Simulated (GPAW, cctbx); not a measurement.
## Bonding in CaTlH3 as X-rays see it

Aim: compute the bonding part of the density of CaTlH3, find which reflections carry it, and see how it biases an ordinary refinement.

The start was made by putting kin elements into a known structure type; the compound need not exist, or be stable, in this form. All numbers below are calculated.

## Step 1: Relax the structure

The density hangs on the geometry, so cell and atoms are relaxed first, with the symmetry held. The cutoff is set higher than for the density because stress converges slowly with plane waves.

Settings: GPAW 26.7.0, PBE, 670 eV, 5×5×5 k-points, Fermi–Dirac width 0.1 eV, BFGS to 0.03 eV/Å.

```text
cell
1.0
     3.952000000    0.000000000    0.000000000
     0.000000000    3.952000000    0.000000000
     0.000000000    0.000000000    3.952000000
Tl Ca H
1 1 3
Direct
0.000000000 0.000000000 0.000000000
0.500000000 0.500000000 0.500000000
0.500000000 0.500000000 0.000000000
0.500000000 0.000000000 0.500000000
0.000000000 0.500000000 0.500000000
```

```console
$ OMP_NUM_THREADS=1 mpirun -n 4 gpaw python run.py > gpaw.log
```

```text
BFGS:    0      -14.240287        1.109232
BFGS:    1      -14.292338        1.070574
BFGS:    2      -14.701047        0.745197
BFGS:    3      -14.967100        0.428723
BFGS:    4      -15.094725        0.135418
BFGS:    5      -15.110985        0.012803
cell  4.3984 4.3984 4.3984  90.00 90.00 90.00
volume 85.091 A^3, largest force 0.000 eV/A, largest stress 0.12 GPa
```

The cell moved far, while the k-mesh and basis were chosen for the start, so the final shape may be somewhat biased.

After 5 steps the volume has changed by +37.9 % and the energy by -0.871 eV; the largest stress left is 0.12 GPa. It took 43 s on 4 cores of Arm Neoverse N1 (shared host), peak memory 0.78 GiB.

Relaxed structure: Pm-3m (no. 221), a = 4.3984 Å, b = 4.3984 Å, c = 4.3984 Å, α = 90.00°, β = 90.00°, γ = 90.00°.

```
atom  mult.    x    y    z
 Tl1      1    0    0    0
 Ca1      1  1/2  1/2  1/2
  H1      3  1/2  1/2    0
```

## Step 2: Density and charge transfer

X-rays see the whole electron density, so the PAW density is rebuilt with its core regions. Subtracting spherical free atoms from the same code cancels the cores and leaves the deformation density Δρ, the part due to bonding.

Settings: PBE, 550 eV, 5×5×5 k-points, Fermi–Dirac width 0.1 eV; primitive cell of 5 atoms.

```console
$ OMP_NUM_THREADS=1 mpirun -n 4 gpaw python run.py > gpaw.log
```

```text
|iter:   1|       0s |  -16.932900 | +0.07 |       |
|iter:   2|       1s |  -16.670038 | -1.59 | -0.97 |
|iter:   3|       1s |  -15.087556 | -0.88 | -1.00 |
...
|iter:   7|       3s |  -15.097684c| -5.75 | -3.44 |
|iter:   8|       4s |  -15.097685c| -7.16 | -4.05c|
|iter:   9|       4s |  -15.097685c| -7.90c| -4.67c|
```

```text
grid (48, 48, 48)  electrons 104.000  moved by bonding 0.983 e
deformation density beyond 0.5 A of the nuclei: max 0.134, min -0.034 e/A^3
atom        x       y       z   Voronoi charge  moment
Tl1    0.0000  0.0000  0.0000      0.359       0.00
Ca2    0.5000  0.5000  0.5000      0.064       0.00
H 3    0.5000  0.5000  0.0000     -0.141       0.00
H 4    0.5000  0.0000  0.5000     -0.141       0.00
H 5    0.0000  0.5000  0.5000     -0.141       0.00
mean inner potential of superposed free atoms 13.391 V
total magnetic moment 0.000 muB
```

Deformation density in a plane through the shortest contact of the Ca atom at the origin, in 0.01 e/Å³ (clipped at ±99); x from -1.6 to 3.8 Å, y from 2.4 down to -2.4 Å:

```text
 -1   0   2  10   .   .   8   2  -1  -1  -2  -2  -1  -1   2   7
 -1   0   2  10   .   .   8   2  -1  -1  -2  -2  -1  -1   2   7
 -1  -1   0   5  10   9   4   0  -1  -1  -1  -1  -1  -1   0   3
 -1  -2  -2   0   3   3   0  -2  -2  -1   0   0  -1  -2  -2   0
  1  -1  -2  -1   4   4  -1  -2  -1   1   4   4   2  -1  -2  -1
  6   2   0   4   .   .   4   0   2   7   .   .   8   2   0   3
 11   4   4  10   .   .  10   3   4  12   .   .  13   5   3  10
  6   2   0   4   .   .   4   0   2   7   .   .   8   2   0   3
  1  -1  -2  -1   4   4  -1  -2  -1   1   4   4   2  -1  -2  -1
 -1  -2  -2   0   3   3   0  -2  -2  -1   0   0  -1  -2  -2   0
 -1  -1   0   5  10   9   4   0  -1  -1  -1  -1  -1  -1   0   3
 -1   0   2  10   .   .   8   2  -1  -1  -2  -2  -1  -1   2   7
 -1   0   2  10   .   .   8   2  -1  -1  -2  -2  -1  -1   2   7
```

Atoms in or within 0.15 Å of the plane: Ca (0.0, 0.0), H (2.2, 0.0), H (0.0, 2.2), H (0.0, -2.2) Å. Dots mark points within about 0.45 Å of a nucleus; large values next to them are atomic features.

H gains most (-0.14 e) and Tl loses most (+0.36 e); H is the most electronegative element, but the order of the others doesn't follow electronegativity. Such charges fall far short of formal ones, since overlapping free atoms already put density on their neighbours. Along the shortest contact from the Ca atom at the map's origin, Ca–H at 2.20 Å, Δρ is +0.03 e/Å³ at the midpoint; the highest value on the line, +0.14, lies at the edge of the range, 0.5 Å from H, and is an atomic rather than a bond feature: little sits at the middle, as in a polar contact, whose build-up shifts to the more electronegative atom. At the midpoints of other shortest contacts it is -0.01 (Tl–H, 3.11 Å) and -0.02 (H–H, 3.11 Å) e/Å³. Point values carry grid noise of about 0.01 e/Å³. The run needed 9 iterations, 11 s.

## Step 3: Structure factors

The Fourier components of Δρ, added to those of the free atoms, give the static X-ray structure factors; the Mott–Bethe relation turns them into the Fourier components V of the potential that fast electrons feel.

```text
static structure factors of the conventional cell: F in electrons, V (Mott-Bethe) in volts
   h  k  l      d  |F| table  |F| free   |F| DFT   change   |V| free  |V| DFT  change %
   0  1  0  4.3984    58.081    58.089    57.667   -0.422     1.991    2.431     22.1
   0  1  1  3.1101    86.765    86.877    86.693   -0.183     6.838    6.933      1.4
   1  1  1  2.5394    56.428    56.011    56.642    0.631     2.775    2.556     -7.9
   0  2  0  2.1992    81.656    81.240    81.929    0.689     5.930    5.750     -3.0
   0  2  1  1.9670    51.196    51.281    51.100   -0.181     1.817    1.855      2.1
   1  2  1  1.7956    74.452    74.538    74.476   -0.063     4.422    4.433      0.2
   0  2  2  1.5551    71.475    71.155    71.382    0.227     4.278    4.249     -0.7
   1  2  2  1.4661    46.966    47.008    46.998   -0.011     1.504    1.505      0.1
   0  3  0  1.4661    46.966    47.008    46.881   -0.127     1.504    1.519      1.0
   0  3  1  1.3909    66.898    66.961    66.948   -0.014     3.443    3.444      0.0
   1  3  1  1.3262    46.138    45.859    46.001    0.142     1.719    1.705     -0.8
   2  2  2  1.2697    64.801    64.575    64.655    0.080     3.424    3.417     -0.2
   0  3  2  1.2199    43.799    43.817    43.786   -0.031     1.297    1.300      0.2
   1  3  2  1.1755    61.584    61.631    61.570   -0.061     2.856    2.861      0.2
```

The largest X-ray change is +0.69 e on 020, 0.8 % of |F|. For electrons V goes as (Z − F)/g², so a change of F counts against Z − F, which is small at low angle and wherever the atoms' terms cancel: |V| of 010 moves by +22.1 % (1.99 to 2.43 V) against -0.7 % in |F|. The tabulated Hartree–Fock atoms differ from the free DFT atoms by up to 0.42 e, so the choice of reference atom matters too.

## Step 4: Which functional?

The same geometry is run with other functionals, to see whether the bonding signal is larger than the spread between approximations. Free atoms are LDA for LDA and PBE otherwise; meta-GGAs and hybrids keep PBE cores. Any other changed setting is in the row's label.

```csv
run,ΔF 020 (e),ΔF 111 (e),ΔF 010 (e),q(H) (e),moved (e),time
PBE,+0.689,+0.631,-0.422,-0.141,0.983,11 s
LDA,+0.637,+0.573,-0.400,-0.134,0.921,10 s
r2SCAN,+0.740,+0.698,-0.420,-0.152,1.057,54 s
```

At the base's settings ΔF(020) spans +0.637 to +0.740 e, a spread of 15 % of the PBE value; over the three listed reflections the spread is at most 20 %, so sign and size hold across the functionals. Times are from shared hosts.

## Step 5: What a spherical-atom refinement makes of it

Routine crystallography fits spherical atoms. To see the bias, intensities are simulated from tabulated atoms plus the DFT change ΔF, so that bonding alone can misfit (2896 reflections of the full sphere, merged to the counts below, to 0.5 Å, 0.5 % proportional noise plus counting noise, assumed isotropic U as listed, Δρ smeared by the mean U) and refined with cctbx over different ranges.

```
                    range  data      R1  GooF  U Tl1 (true 0.0043)  U Ca1 (true 0.0073)  U H1 (true 0.0194)  largest shift (Å)  Δρ max, min (e/Å³)
                 all data   103  0.0016  1.47               0.0043               0.0073              0.0040             0.0000         0.20, -0.08
 low resolution, d > 0.84    30  0.0019  2.16               0.0043               0.0074              0.0001             0.0000         0.11, -0.05
     high order, d < 0.75    65  0.0012  0.99               0.0043               0.0073              0.0167             0.0000         0.11, -0.08
occupancies free, d > 0.7    44  0.0010  1.07               0.0043               0.0073              0.0230             0.0000         0.09, -0.04
```

With all data GooF is 1.47, so the misfit of spherical atoms stands above the noise; the top residual peak lies 0.45 Å from H and 2.25 Å from Ca. U of H1 is off by -99 % at low resolution and by -14 % from high-order data, where mostly the cores scatter (GooF 0.99). Symmetry fixes every coordinate, so the shifts are zero by construction. With Tl1 held at 1 and the scale free, the other occupancies refine to Ca1 0.999(0.002) and H1 1.392(0.047), on sites that are all full: they absorb part of the misfit, and only ratios to the fixed site mean anything.

## Step 6: Answer

Bonding moves 0.98 e in the primitive cell of CaTlH3 and changes the structure factors of the conventional cell in the table above by at most 0.69 e (020, 0.8 %), and among reflections above 2 % of the strongest by up to 1.1 % (111). The shortest bond, Ca–H, has Δρ = +0.03 e/Å³ at its midpoint, low for a shared bond; with the charge transfer this is a polar contact. At the base's settings ΔF(020) spans +0.637 to +0.740 e, a spread of 15 % of the PBE value; over the three listed reflections the spread is at most 20 %, so sign and size hold across the functionals. With all data GooF is 1.47, so the misfit of spherical atoms stands above the noise. Limits: static density, frozen cores, no spin–orbit coupling.

[Outputs are excerpts: Python notices, other lines and further rows are left out; steps that failed or that the build refused (PBEsol, TPSS) are not shown.]

[Logs are printed without paths, hosts, clocks, repeated set-up lines and the standing remarks that a program may print on its own settings, such as how far it seeks lower states.]
